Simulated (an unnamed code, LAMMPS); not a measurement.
# A ladder of settings on glassy 74P2O5-13Na2O-13CaO (mol %) (134 atoms), part 2 of 3

One fixed geometry of glassy 74P2O5-13Na2O-13CaO (mol %) (134 atoms) is solved on a ladder of settings. A setting counts as converged where the r.m.s. difference of forces stays under 1 % of the r.m.s. force.

unnamed code; Kohn-Sham DFT, PBE, PAW (set soft_2), plane waves.

The cell: 34 P, 6 Na, 3 Ca and 91 O. The quench rate of 500 K/ps is orders of magnitude faster than experiment. The network of bonds at the start is that of the classical potential that made the cell. Sampling is at Γ alone, for a cell whose shortest periodic width is 12 Å.

So far. Step 4 (Accuracy high): Forces differ from the reference by 0.007 meV/Å r.m.s., 4.0e-4 % of their size, well within a tolerance of 1 %. Step 5 (Dispersion D3(BJ)): Forces differ from the reference by 12 meV/Å r.m.s., 0.70 % of their size; the pressure by -1.6 GPa.

### 6. Functional HSE06

HSE06 mixes in a quarter of exact exchange at short range, which counters self-interaction, at a higher cost.

This step: Kohn-Sham DFT, HSE06, PAW (set soft_2), plane waves (unnamed code).

File input.yaml:

```yaml
crystal:
  lattice:
    - [12.33828, 0.0, 0.0]
    - [0.0, 12.33828, 0.0]
    - [0.0, 0.0, 12.33828]
  atoms:
    [... the 134 atom lines of step 3 ...]
kpoints:
  mp_grid: { grid: [1, 1, 1] }
hamiltonian:
  xc: hse06
scf:
  occupations: { method: gaussian, width: 0.05 }
output:
  forces: true
  stress: true
  populations: intrinsic
  dos:
    method: { smearing: { sigma: 0.15 } }
    de: 0.1
    projected: { site_lists: { Ca: [Ca], Na: [Na], O: [O], P: [P] } }
  eigenvalues: true
```

Launch:

```console
dft run input.yaml --threads 8 --pin off --max-ram 15872MiB --backend cpu --events-out ev --progress --plain --runs-dir out
```

Numbers of over 12 decimals in the logs are rounded to 6 here.

Output:

```text
Warning: output.stress: scf.convergence.dr2_threshold = 1e-7 eV (the SCF's general default) is looser than the 1.6e-9 eV advised for a printed stress (1e-10 eV for each atom of the cell: 134, of which 16 are counted). What an SCF threshold leaves in a stress goes as its square root, and in the free energy as the threshold itself, and one threshold admits the most on a small cell: [...]
Warning: output.stress: scf.exx.energy_threshold = 1e-6 eV is looser than the 1.6e-7 eV advised for a stress under a hybrid functional (1e-8 eV for each atom of the cell: 134, of which 16 are counted). Every SCF of the exchange loop can meet its threshold on dr2 while the loop round them stops early: [...]
[...]
Crystal: 134 atoms, lattice volume = 1878.295 Å³
Basis set: ecut = 420 eV, 36785 PW (Γ), exchange–correlation on 180×180×180 points (8 copies of the dense FFT grid, shifted against one another)
Bands: 534, of which v1, the nominal top of the filled ones, is band 400 counted from 1 (399 counted from 0)
Symmetry: 1 space group operations
[...]
k-points: 1
[...]
SCF iter   1: F=—  HF=-91720.822256 eV  |F-HF|=—  |Δ(HF+E_count)|=         —  Δρ=7.41e-3  dr2=1.51e0  ethr=1.77e-3  ⟨swp⟩=14.0  Hψ=3120  notcnv=0
[...]
SCF iter  10: F=—  HF=-91720.385405 eV  |F-HF|=—  |Δ(HF+E_count)|=   1.06e-5  Δρ=2.27e-5  dr2=1.12e-5  ethr=1.20e-8  ⟨swp⟩=5.0  Hψ=1071  notcnv=0  defer=2
SCF iter  11: F=-91720.385402 eV  HF=-91720.385404 eV  |F-HF|=2.74e-6  |Δ(HF+E_count)|=   7.55e-7  Δρ=1.13e-5  dr2=3.29e-6  ethr=1.41e-9  ⟨swp⟩=5.0  Hψ=1041  notcnv=0  defer=1
SCF 1 stopped early in 11 iterations: F = -91720.385402 eV  dr2 = 3.29e-6
[...]
Exchange kernel: α = 0.2500, screened, ω = 0.2079 Å⁻¹, Wigner–Seitz truncation, v(0) = 987.6952 eV·Å³, q-mesh 1×1×1, nearest image of the exchange supercell L = 12.34 Å, pair-density grid 60×60×60, without the augmentation charges, whose exchange is taken in its separable form (sized by the pseudopotential files, [...]
Frozen-core exchange: fock
SCF iter   1: F=—  HF=-91727.628130 eV  |F-HF|=—  |Δ(HF+E_count)|=         —  Δρ=8.64e-3  dr2=1.51e0  ethr=4.11e-9  ⟨swp⟩=20.0  Hψ=4299  notcnv=6
[...]
SCF iter   6: F=—  HF=-91727.388149 eV  |F-HF|=—  |Δ(HF+E_count)|=   1.56e-3  Δρ=2.58e-4  dr2=1.50e-3  ethr=4.11e-9  ⟨swp⟩=6.0  Hψ=2202  notcnv=0
SCF iter   7: F=-91727.387781 eV  HF=-91727.387790 eV  |F-HF|=9.57e-6  |Δ(HF+E_count)|=   3.59e-4  Δρ=4.40e-5  dr2=2.96e-5  ethr=4.11e-9  ⟨swp⟩=5.0  Hψ=1674  notcnv=0
SCF 2 stopped early in 7 iterations: F = -91727.387781 eV  dr2 = 2.96e-5
  Residual-converged pass: ⟨swp⟩=4.0  Hψ=1325  notcnv=0  max |occ|·‖R‖ = 6.1e-6 eV (tolerance 6.7e-6 eV)  dr2=2.96e-5  dr2_onsite=1.36e-6  max |Δocc| = 1.6e-137
hybrid outer 1: dexx = +3.577e-1 eV, tail = 3.35e-4 eV
[...]
Frozen-core exchange: fock
SCF iter   1: F=—  HF=-91727.383225 eV  |F-HF|=—  |Δ(HF+E_count)|=         —  Δρ=4.76e-5  dr2=2.35e-5  ethr=2.09e-7  ⟨swp⟩=20.0  Hψ=1680  notcnv=0
[...]
SCF iter   5: F=—  HF=-91727.383225 eV  |F-HF|=—  |Δ(HF+E_count)|=   1.16e-7  Δρ=2.01e-6  dr2=4.44e-8  ethr=6.60e-12 (applied; sched 5.84e-12)  ⟨swp⟩=11.0  Hψ=1625  notcnv=0  defer=13
SCF iter   6: F=-91727.383225 eV  HF=-91727.383225 eV  |F-HF|=3.04e-9  |Δ(HF+E_count)|=   9.79e-9  Δρ=4.41e-7  dr2=3.78e-9  ethr=6.49e-12 (applied; sched 5.42e-12)  ⟨swp⟩=6.0  Hψ=1073  notcnv=0  defer=10
SCF 3 converged in 6 iterations: F = -91727.383225 eV  dr2 = 3.78e-9
[...]
hybrid outer 2: dexx = +6.575e-6 eV, tail = 5.34e-8 eV, Δε = 3.12e-3 eV (about 4.13e-5 eV left of the loop's levels), ΔF = 1.27e-2 eV/Å (tail 7.60e-4)
hybrid SCF converged: 2 outer / 13 inner (+11 warm-up), last move |dexx| = 6.58e-6 eV, tail = 5.34e-8 eV
Stability not checked: this state was not tested for a lower state beside it, because the functional holds exact exchange (a hybrid, or Hartree-Fock), whose exchange loop this test does not read (fock_operator; see scf.lower_state_search)
Free energy (F): -91727.383225 eV
Frozen-core exchange: fock
[...]
Internal energy: -91727.383225 eV  (E = F + TS)
E sigma→0 (E₀):  -91727.383225 eV
Fermi energy:    4.620765 eV
[...]
Σ components = -91727.383225   (vs F -91727.383225, Δ=0.00e0)
--- Forces (eV/Å), atoms counted from 1 ---
  atom   1  P      0.49092599     0.58629201     0.08565137
  atom   2  P     -2.09300584     0.11416000     1.78804806
  atom   3  P      2.99806635     7.13125103    -1.84684186
  atom   4  P     -0.19916422     0.45862366    -5.05403376
[...]
atom 134  O      0.64657344    -0.51749502    -1.67371465
  max |Σ_I F_I| component: 1.47e-4 eV/Å
--- Stress (GPa, compression-positive) ---
       -5.700156       0.193828       0.190364
        0.193828      -1.530912      -0.183314
        0.190364      -0.183315      -4.410352
  P = ⅓ Tr σ = -3.8805 GPa (-38.805 kbar)
--- Band table (eV) ---
[...]
--- intrinsic populations: 134 sites ---
  site symbol       q [e]
     0      P      2.7159
     1      P      2.7809
     2      P      2.8232
[...]
133      O      6.9730
  spilling = 0.000000 (of n_electrons = 800.000000)
```

Elapsed: 21 min, on 8 threads of Arm Neoverse N1, shared host; peak memory 7.6 GiB; 2 h of CPU time.

The program notes that the exchange threshold is loose for the stress and the SCF threshold is loose for the stress.

Forces differ from the reference by 348 meV/Å r.m.s., 20 % of their size; the pressure by -6.0 GPa and the gap by +1.4 eV. It took 21 min and 24 cycles; the reference's time can't be set against it, since the two runs asked for unlike analyses.

The run gave:

- free energy: -91727.3832 eV
- free energy per atom: -684.5327 eV/atom
- SCF cycles: 24
- pressure: -3.88 GPa
- r.m.s. force component: 1.854 eV/Å
- longest force: 7.953 eV/Å
- Fermi energy: 4.621 eV
- gap (highest filled to lowest empty level): 1.73 eV

Length of the force by element and coordination:

| element | coordination | atoms | mean length of the force (eV/Å) | spread | least | most |
| --- | --- | --- | --- | --- | --- | --- |
| Ca | all | 3 | 2.19 | 0.553 | 1.56 | 2.91 |
| Ca | 5 | 2 | 1.83 | 0.276 | 1.56 | 2.11 |
| Ca | 6 | 1 | 2.91 | 0 | 2.91 | 2.91 |
| Na | all | 6 | 0.721 | 0.325 | 0.245 | 1.17 |
| Na | 2 | 1 | 0.533 | 0 | 0.533 | 0.533 |
| Na | 3 | 3 | 0.879 | 0.295 | 0.476 | 1.17 |
| Na | 4 | 2 | 0.577 | 0.331 | 0.245 | 0.908 |
| O | all | 91 | 2.09 | 1.31 | 0.430 | 6.81 |
| O | 1 | 15 | 2.01 | 0.942 | 0.842 | 3.75 |
| O | 2 | 67 | 2.15 | 1.39 | 0.430 | 6.81 |
| O | 3 | 9 | 1.75 | 1.13 | 0.682 | 4.07 |
| P | all | 34 | 4.46 | 1.97 | 0.769 | 7.95 |
| P | 4 | 30 | 4.46 | 1.91 | 1.55 | 7.95 |
| P | 5 | 3 | 4.15 | 2.60 | 0.769 | 7.10 |
| P | 6 | 1 | 5.57 | 0 | 5.57 | 5.57 |

Intrinsic-atomic-orbital charges by element and coordination:

| element | coordination | atoms | mean charge (e) | spread | least | most |
| --- | --- | --- | --- | --- | --- | --- |
| Ca | all | 3 | 1.76 | 0.0174 | 1.74 | 1.78 |
| Ca | 5 | 2 | 1.77 | 0.0071 | 1.77 | 1.78 |
| Ca | 6 | 1 | 1.74 | 0 | 1.74 | 1.74 |
| Na | all | 6 | 0.810 | 0.0242 | 0.763 | 0.833 |
| Na | 2 | 1 | 0.829 | 0 | 0.829 | 0.829 |
| Na | 3 | 3 | 0.821 | 0.013 | 0.803 | 0.833 |
| Na | 4 | 2 | 0.783 | 0.0208 | 0.763 | 0.804 |
| O | all | 91 | -0.959 | 0.101 | -1.18 | -0.820 |
| O | 1 | 15 | -1.04 | 0.069 | -1.16 | -0.929 |
| O | 2 | 67 | -0.924 | 0.0858 | -1.18 | -0.820 |
| O | 3 | 9 | -1.10 | 0.0376 | -1.14 | -1.02 |
| P | all | 34 | 2.27 | 0.0531 | 2.13 | 2.39 |
| P | 4 | 30 | 2.28 | 0.048 | 2.18 | 2.39 |
| P | 5 | 3 | 2.24 | 0.0315 | 2.21 | 2.28 |
| P | 6 | 1 | 2.13 | 0 | 2.13 | 2.13 |

Density of states as counts of states in windows of 1 eV (from the Fermi level), total and the larger projections:

| from (eV) | to (eV) | total | O p | P p | O s |
| --- | --- | --- | --- | --- | --- |
| -14 | -13 | 16.8 | 11.6 | 4.1 | 0.4 |
| -13 | -12 | 10.0 | 6.9 | 2.4 | 0.3 |
| -12 | -11 | 8.8 | 6.1 | 1.8 | 0.5 |
| -11 | -10 | 22.5 | 17.7 | 2.2 | 1.7 |
| -10 | -9 | 47.0 | 38.9 | 3.4 | 3.0 |
| -9 | -8 | 58.2 | 49.2 | 3.6 | 3.3 |
| -8 | -7 | 59.0 | 50.9 | 2.8 | 3.1 |
| -7 | -6 | 61.2 | 54.5 | 2.2 | 2.4 |
| -6 | -5 | 55.5 | 50.6 | 1.8 | 1.4 |
| -5 | -4 | 59.9 | 54.8 | 2.4 | 1.0 |
| -4 | -3 | 50.5 | 47.4 | 1.4 | 0.4 |
| -3 | -2 | 27.0 | 25.8 | 0.5 | 0.1 |
| -2 | -1 | 8.3 | 7.9 | 0.1 | 0.0 |
| -1 | 0 | 1.8 | 1.8 | 0.0 | 0.0 |
| 0 | 1 | 1.8 | 0.3 | 0.4 | 0.4 |
| 1 | 2 | 3.4 | 0.6 | 0.8 | 0.6 |
| 2 | 3 | 6.8 | 0.9 | 1.4 | 1.2 |
| 3 | 4 | 18.4 | 2.0 | 4.4 | 2.4 |
| 4 | 5 | 28.1 | 2.6 | 6.8 | 2.8 |

Between -26 and -14 eV lie 214 more states.

The stored curve holds about 700 of the 800 electrons; the rest, give or take the few that broadening carries across the Fermi level, lie in deeper levels below its range.

The levels nearest the highest filled one (over half full), pooled over k-points and spins:

| level less the highest filled one (eV) | occupation |
| --- | --- |
| -1.26 | 2 |
| -1.07 | 2 |
| -0.785 | 2 |
| -0.556 | 2 |
| -0.541 | 2 |
| 0 | 2 |
| 1.73 | 0 |
| 2.08 | 0 |
| 2.83 | 0 |
| 3.41 | 0 |
| 3.57 | 0 |
| 3.84 | 0 |

### 7. Charge -1 (smearing 0.025 eV, spin polarised)

One electron is added with the atoms held, which probes the frontier levels; spin is allowed. Besides, the occupations change to fermi-dirac smearing of 0.025 eV.

This step: Kohn-Sham DFT, PBE, PAW (set soft_2), plane waves (unnamed code).

input.yaml, the sections that differ from step 6:

```yaml
total_charge: -1
hamiltonian:
  xc: pbe
scf:
  occupations: { method: fermi_dirac, width: 0.025 }
output:
  forces: true
  stress: true
  populations: true
  dos:
    method: { smearing: { sigma: 0.15 } }
    de: 0.1
    projected: { site_lists: { Ca: [Ca], Na: [Na], O: [O], P: [P] } }
  eigenvalues: true
  write_density: true
  write_potential: true
  volumetric_format: npy
magnetization:
  spin_polarized: true
# crystal, kpoints: as in step 6
```

Output:

```text
[...]
Crystal: 134 atoms, lattice volume = 1878.295 Å³
Basis set: ecut = 420 eV, 36785 PW (Γ), exchange–correlation on 180×180×180 points (8 copies of the dense FFT grid, shifted against one another)
Bands: 535, of which v1, the nominal top of the filled ones, is band 401 counted from 1 (400 counted from 0)
Symmetry: 1 space group operations
[...]
k-points: 1
[...]
SCF iter   1: F=—  HF=-91803.836306 eV  |F-HF|=—  |Δ(HF+E_count)|=         —  Δρ=5.82e-2 (↑5.82e-2 ↓5.82e-2)  dr2=2.81e2  dr2_m=0.00e0  M=0.000 μB ∫|m|=0.000 μB  β_m=0.30  ethr=3.10e-3  ⟨swp⟩=13.0  Hψ=3336  notcnv=0  defer=85
[...]
spin=Collinear: Resta preconditioning applied to the charge; magnetization (m = ρ↑ − ρ↓) channel mixes plain (no charge-response kernel on spin).
SCF iter   2: F=—  HF=-91737.681787 eV  |F-HF|=—  |Δ(HF+E_count)|=    6.62e1  Δρ=2.98e-2 (↑2.98e-2 ↓2.98e-2)  dr2=8.35e1  dr2_m=0.00e0  M=0.000 μB ∫|m|=0.000 μB  β_m=0.43  ethr=3.10e-3  ⟨swp⟩=4.0  Hψ=1028  notcnv=0  defer=128
SCF iter   3: F=—  HF=-91717.392509 eV  |F-HF|=—  |Δ(HF+E_count)|=    2.03e1  Δρ=1.23e-2 (↑1.23e-2 ↓1.23e-2)  dr2=9.90e0  dr2_m=0.00e0  M=0.000 μB ∫|m|=0.000 μB  β_m=0.50  ethr=3.10e-3  ⟨swp⟩=4.0  Hψ=1041  notcnv=0  defer=123
[...]
SCF iter  20: F=—  HF=-91715.000742 eV  |F-HF|=—  |Δ(HF+E_count)|=   4.35e-9  Δρ=5.39e-7 (↑5.39e-7 ↓3.59e-7)  dr2=2.24e-8  dr2_m=1.19e-9  M=0.990 μB ∫|m|=1.094 μB  β_m=0.66  ethr=5.42e-12  ⟨swp⟩=10.0  Hψ=6522  notcnv=0
SCF iter  21: F=-91715.000742 eV  HF=-91715.000742 eV  |F-HF|=3.87e-9  |Δ(HF+E_count)|=   2.87e-9  Δρ=3.00e-7 (↑3.00e-7 ↓1.45e-7)  dr2=5.32e-9  dr2_m=3.67e-10  M=0.990 μB ∫|m|=1.094 μB  ethr=2.80e-12  ⟨swp⟩=9.5  Hψ=6159  notcnv=0
SCF 1 converged in 21 iterations: F = -91715.000742 eV  dr2 = 5.32e-9
[...]
SCF converged after 21 iterations
Magnetization: 0.9901 μB (400.9951 up, 400.0049 down)
Absolute magnetization: 1.0972 μB (∫|ρ↑−ρ↓|, with the PAW one-centre terms)
[...]
Per-site moments (μB) at R_I (Å): [(0.050249, 0.648572), (0.000261605, 0.622543), (0.000397951, 0.619857), (0.000119586, 0.594910), (0.00261214, 0.601879), [...]
Free energy (F): -91715.000742 eV
[...]
Internal energy: -91714.999130 eV  (E = F + TS)
E sigma→0 (E₀):  -91714.999936 eV
Entropy (-TS):   -0.001612 eV (-0.012 meV/atom)
Fermi energy:    5.424388 eV
[...]
Σ components = -91715.000742   (vs F -91715.000742, Δ=0.00e0)
--- Forces (eV/Å), atoms counted from 1 ---
  atom   1  P      0.17658487    -0.25396675    -0.81461134
  atom   2  P     -1.71602515     0.04881276     1.46470223
  atom   3  P      2.91367063     6.60119392    -1.62372824
  atom   4  P     -0.17577814     0.47455891    -5.16748339
[...]
atom 134  O      0.35787177     0.36329566    -0.74668815
  max |Σ_I F_I| component: 2.52e-5 eV/Å
--- Stress (GPa, compression-positive) ---
        1.347292       0.136582       0.070189
        0.136582       5.039334      -0.285628
        0.070189      -0.285630       2.294447
  P = ⅓ Tr σ = 2.8937 GPa (28.937 kbar)
--- Band table (eV) ---
[...]
--- Löwdin populations: 134 sites ---
  site symbol       q [e]    m [muB]
     0      P      2.8526     0.1516
     1      P      2.8253     0.0010
     2      P      2.8634     0.0013
[...]
133      O      6.8107     0.0070
  spilling = 0.017195 (of n_electrons = 801.000000)
```

Wall time 2.6 min (8 threads); peak memory 5 GiB.

The program notes that spin was on with no starting moments and the stability of the SCF solution was not settled.

Keys that differ from the reference: magnetization.spin_polarized = true, scf.occupations.method = "fermi_dirac", scf.occupations.width = 0.025 and total_charge = -1.

Forces differ from the reference by 210 meV/Å r.m.s., 12 % of their size. The charged cell sits on a uniform background.

The run gave:

```
free energy                                      : -91715.0007 eV
free energy per atom                             : -684.4403 eV/atom
SCF cycles                                       : 21
pressure                                         : 2.894 GPa
r.m.s. force component                           : 1.708 eV/Å
longest force                                    : 7.417 eV/Å
Fermi energy                                     : 5.424 eV
gap (highest filled to lowest empty level) : 0.2646 eV
total moment                                     : 0.9901 μB
absolute moment                                  : 1.097 μB
spilling of the projection                       : 0.01719
```

Length of the force by element and coordination:

| element | coordination | atoms | mean length of the force (eV/Å) | spread | least | most |
| --- | --- | --- | --- | --- | --- | --- |
| Ca | all | 3 | 2.18 | 0.5 | 1.62 | 2.83 |
| Ca | 5 | 2 | 1.85 | 0.228 | 1.62 | 2.08 |
| Ca | 6 | 1 | 2.83 | 0 | 2.83 | 2.83 |
| Na | all | 6 | 0.692 | 0.338 | 0.164 | 1.14 |
| Na | 2 | 1 | 0.548 | 0 | 0.548 | 0.548 |
| Na | 3 | 3 | 0.838 | 0.299 | 0.432 | 1.14 |
| Na | 4 | 2 | 0.546 | 0.381 | 0.164 | 0.927 |
| O | all | 91 | 1.94 | 1.19 | 0.325 | 6.43 |
| O | 1 | 15 | 1.58 | 0.667 | 0.429 | 2.80 |
| O | 2 | 67 | 2.03 | 1.22 | 0.325 | 6.43 |
| O | 3 | 9 | 1.89 | 1.51 | 0.468 | 5.04 |
| P | all | 34 | 4.09 | 1.81 | 0.871 | 7.42 |
| P | 4 | 30 | 4.12 | 1.78 | 1.48 | 7.42 |
| P | 5 | 3 | 3.27 | 2.00 | 0.871 | 5.76 |
| P | 6 | 1 | 5.51 | 0 | 5.51 | 5.51 |

Magnetic moments by element and coordination:

| element | coordination | atoms | mean moment (μB) | spread | least | most |
| --- | --- | --- | --- | --- | --- | --- |
| Ca | all | 3 | 6.0e-4 | 5.0e-4 | 2.0e-4 | 0.0013 |
| Ca | 5 | 2 | 7.0e-4 | 5.0e-4 | 2.0e-4 | 0.0013 |
| Ca | 6 | 1 | 2.0e-4 | 0 | 2.0e-4 | 2.0e-4 |
| Na | all | 6 | 2.0e-4 | 1.0e-4 | 0 | 4.0e-4 |
| Na | 2 | 1 | 1.0e-4 | 0 | 1.0e-4 | 1.0e-4 |
| Na | 3 | 3 | 3.0e-4 | 1.0e-4 | 2.0e-4 | 4.0e-4 |
| Na | 4 | 2 | 0 | 0 | 0 | 1.0e-4 |
| O | all | 91 | 0.0025 | 0.0037 | -0.0029 | 0.0145 |
| O | 1 | 15 | 9.0e-4 | 0.0019 | -0.0029 | 0.0055 |
| O | 2 | 67 | 0.0032 | 0.004 | -1.0e-4 | 0.0145 |
| O | 3 | 9 | 4.0e-4 | 3.0e-4 | 1.0e-4 | 0.001 |
| P | all | 34 | 0.0063 | 0.0114 | 1.0e-4 | 0.0502 |
| P | 4 | 30 | 0.0033 | 0.0052 | 1.0e-4 | 0.023 |
| P | 5 | 3 | 0.038 | 0.0104 | 0.0249 | 0.0502 |
| P | 6 | 1 | 0.0026 | 0 | 0.0026 | 0.0026 |

Density of states as counts of states in windows of 1 eV (from the Fermi level), total and the larger projections:

| from (eV) | to (eV) | total up | total down | O p | P p | O s |
| --- | --- | --- | --- | --- | --- | --- |
| -14 | -13 | 10.5 | 10.6 | 14.0 | 4.5 | 1.2 |
| -13 | -12 | 8.6 | 8.5 | 11.8 | 4.3 | 0.4 |
| -12 | -11 | 5.0 | 5.1 | 6.9 | 2.5 | 0.3 |
| -11 | -10 | 4.8 | 4.7 | 6.5 | 1.8 | 0.7 |
| -10 | -9 | 12.3 | 12.1 | 18.9 | 2.5 | 2.0 |
| -9 | -8 | 28.1 | 28.1 | 45.9 | 4.2 | 3.9 |
| -8 | -7 | 31.1 | 31.0 | 52.7 | 3.7 | 3.5 |
| -7 | -6 | 31.1 | 31.1 | 53.4 | 2.9 | 3.5 |
| -6 | -5 | 33.2 | 33.2 | 59.6 | 2.4 | 2.2 |
| -5 | -4 | 28.1 | 28.2 | 51.0 | 2.2 | 1.4 |
| -4 | -3 | 33.6 | 33.6 | 62.1 | 2.5 | 0.8 |
| -3 | -2 | 18.3 | 18.3 | 34.7 | 0.8 | 0.2 |
| -2 | -1 | 7.5 | 7.5 | 14.3 | 0.3 | 0.1 |
| -1 | 0 | 2.5 | 1.7 | 3.2 | 0.2 | 0.2 |
| 0 | 1 | 2.1 | 2.1 | 0.7 | 0.8 | 0.8 |
| 1 | 2 | 6.9 | 7.1 | 1.9 | 2.5 | 2.1 |
| 2 | 3 | 10.6 | 10.7 | 2.4 | 4.9 | 2.4 |
| 3 | 4 | 19.8 | 19.8 | 4.0 | 9.6 | 3.4 |
| 4 | 5 | 22.3 | 22.5 | 5.3 | 12.8 | 3.5 |

Between -26 and -14 eV lie 265 more states.

The levels nearest the highest filled one (over half full), pooled over k-points and spins:

| level less the highest filled one (eV) | occupation |
| --- | --- |
| -0.937 | 1 |
| -0.893 | 1 |
| -0.893 | 1 |
| -0.362 | 1 |
| -0.359 | 1 |
| 0 | 0.995 |
| 0.265 | 0.005 |
| 0.352 | 0 |
| 0.693 | 0 |
| 0.979 | 0 |
| 1.25 | 0 |
| 1.27 | 0 |

Spin density in the ab plane at fractional z = 0.245, with atoms of P and Na and O within 0.2 Å of it.

Ten even steps from '0' (-0.01 e/Å³) to '9' (0.11 e/Å³), each cell a mean:
```
00000001410111100000000000000000000
00000001102654310000000000000000000
00000000003797202000000000000000000
00000000001221012001100000000000000
00000000000000000001100000000000000
00000000000000000000000000000000000
00000000000000000000000000000000000
00000000000000000000000000000000000
00110000000000000000000000000000000
00231001001100100221000000000000000
10132012002102510221000000000111002
00111001012100100110000000000122100
00000000000000000000110000241001000
00000000000000000000001231021000000
00000000000000000000001122000000000
00000000000000000000000111000000000
00000000000000000000000001210000000
00000000000000000000000001000000000
00000000000000000000000000000000000
00000000000000000000000000000000000
00000000000000000000000000000000000
00000000000000000000000000000000000
00000000000000000000000000000000000
00000000000000000000000000000000000
```
Columns run along a (12.3 Å), rows up along b (12.3 Å). Atoms in or near the plane, at fractional coordinates: P at (0.36, 0.94), P at (0.67, 0.39), Na at (0.24, 0.25), O at (0.41, 0.57), O at (0.75, 0.28), O at (0.78, 0.47), O at (0.98, 0.55), O at (0.84, 0.09), O at (0.19, 0.55), O at (0.48, 0.87).

Electrostatic potential energy in the ab plane at fractional z = 0.245, with atoms of P and Na and O within 0.2 Å of it. With pseudopotentials it is smooth inside the atoms' cores, unlike the true potential.

Ten even steps from '0' (-44 eV) to '9' (11 eV), each cell a mean:
```
87522441025100378999999999999999999
88888886565000267799999999999999999
99999999987534641148888899999999999
99999999999888862146565358999999999
99999999999999998774343248999999999
99999999999999999876567789999999999
99999999999999999988888999999999999
99999999999999999888899999999999999
98888899988888788888899999999999999
67666654777762026667899999999888864
15545300266661015567789999998766510
47767522577787678776336999645655542
99888888988899999986325776101677788
99999999999999999998752125435898999
99999999999999999999730002789999999
99999999999999999997552014789999999
99999998778999999973257762138999999
99999983016899999997789972027899999
99999984016899999999999997666689999
99999998778999999999999999875679999
99999999999999999999999999985469999
98876789999999999999999999971017999
87300268899888999999999999985359999
86100044367655789999999999999999999
```
Columns run along a (12.3 Å; values clipped at the 3rd and 97th percentile), rows up along b (12.3 Å). Atoms in or near the plane, at fractional coordinates: P at (0.36, 0.94), P at (0.67, 0.39), Na at (0.24, 0.25), O at (0.41, 0.57), O at (0.75, 0.28), O at (0.78, 0.47), O at (0.98, 0.55), O at (0.84, 0.09), O at (0.19, 0.55), O at (0.48, 0.87).

(Part 2 of 3 ends here.)

[Logs are printed without paths, hosts, clocks, repeated set-up lines and the standing remarks that a program may print on its own settings, such as how far it seeks lower states.]

[Hosts, paths, dates, database ids (printed as entryN), source tags and the programs' standing remarks are cut or masked in the printed files.]
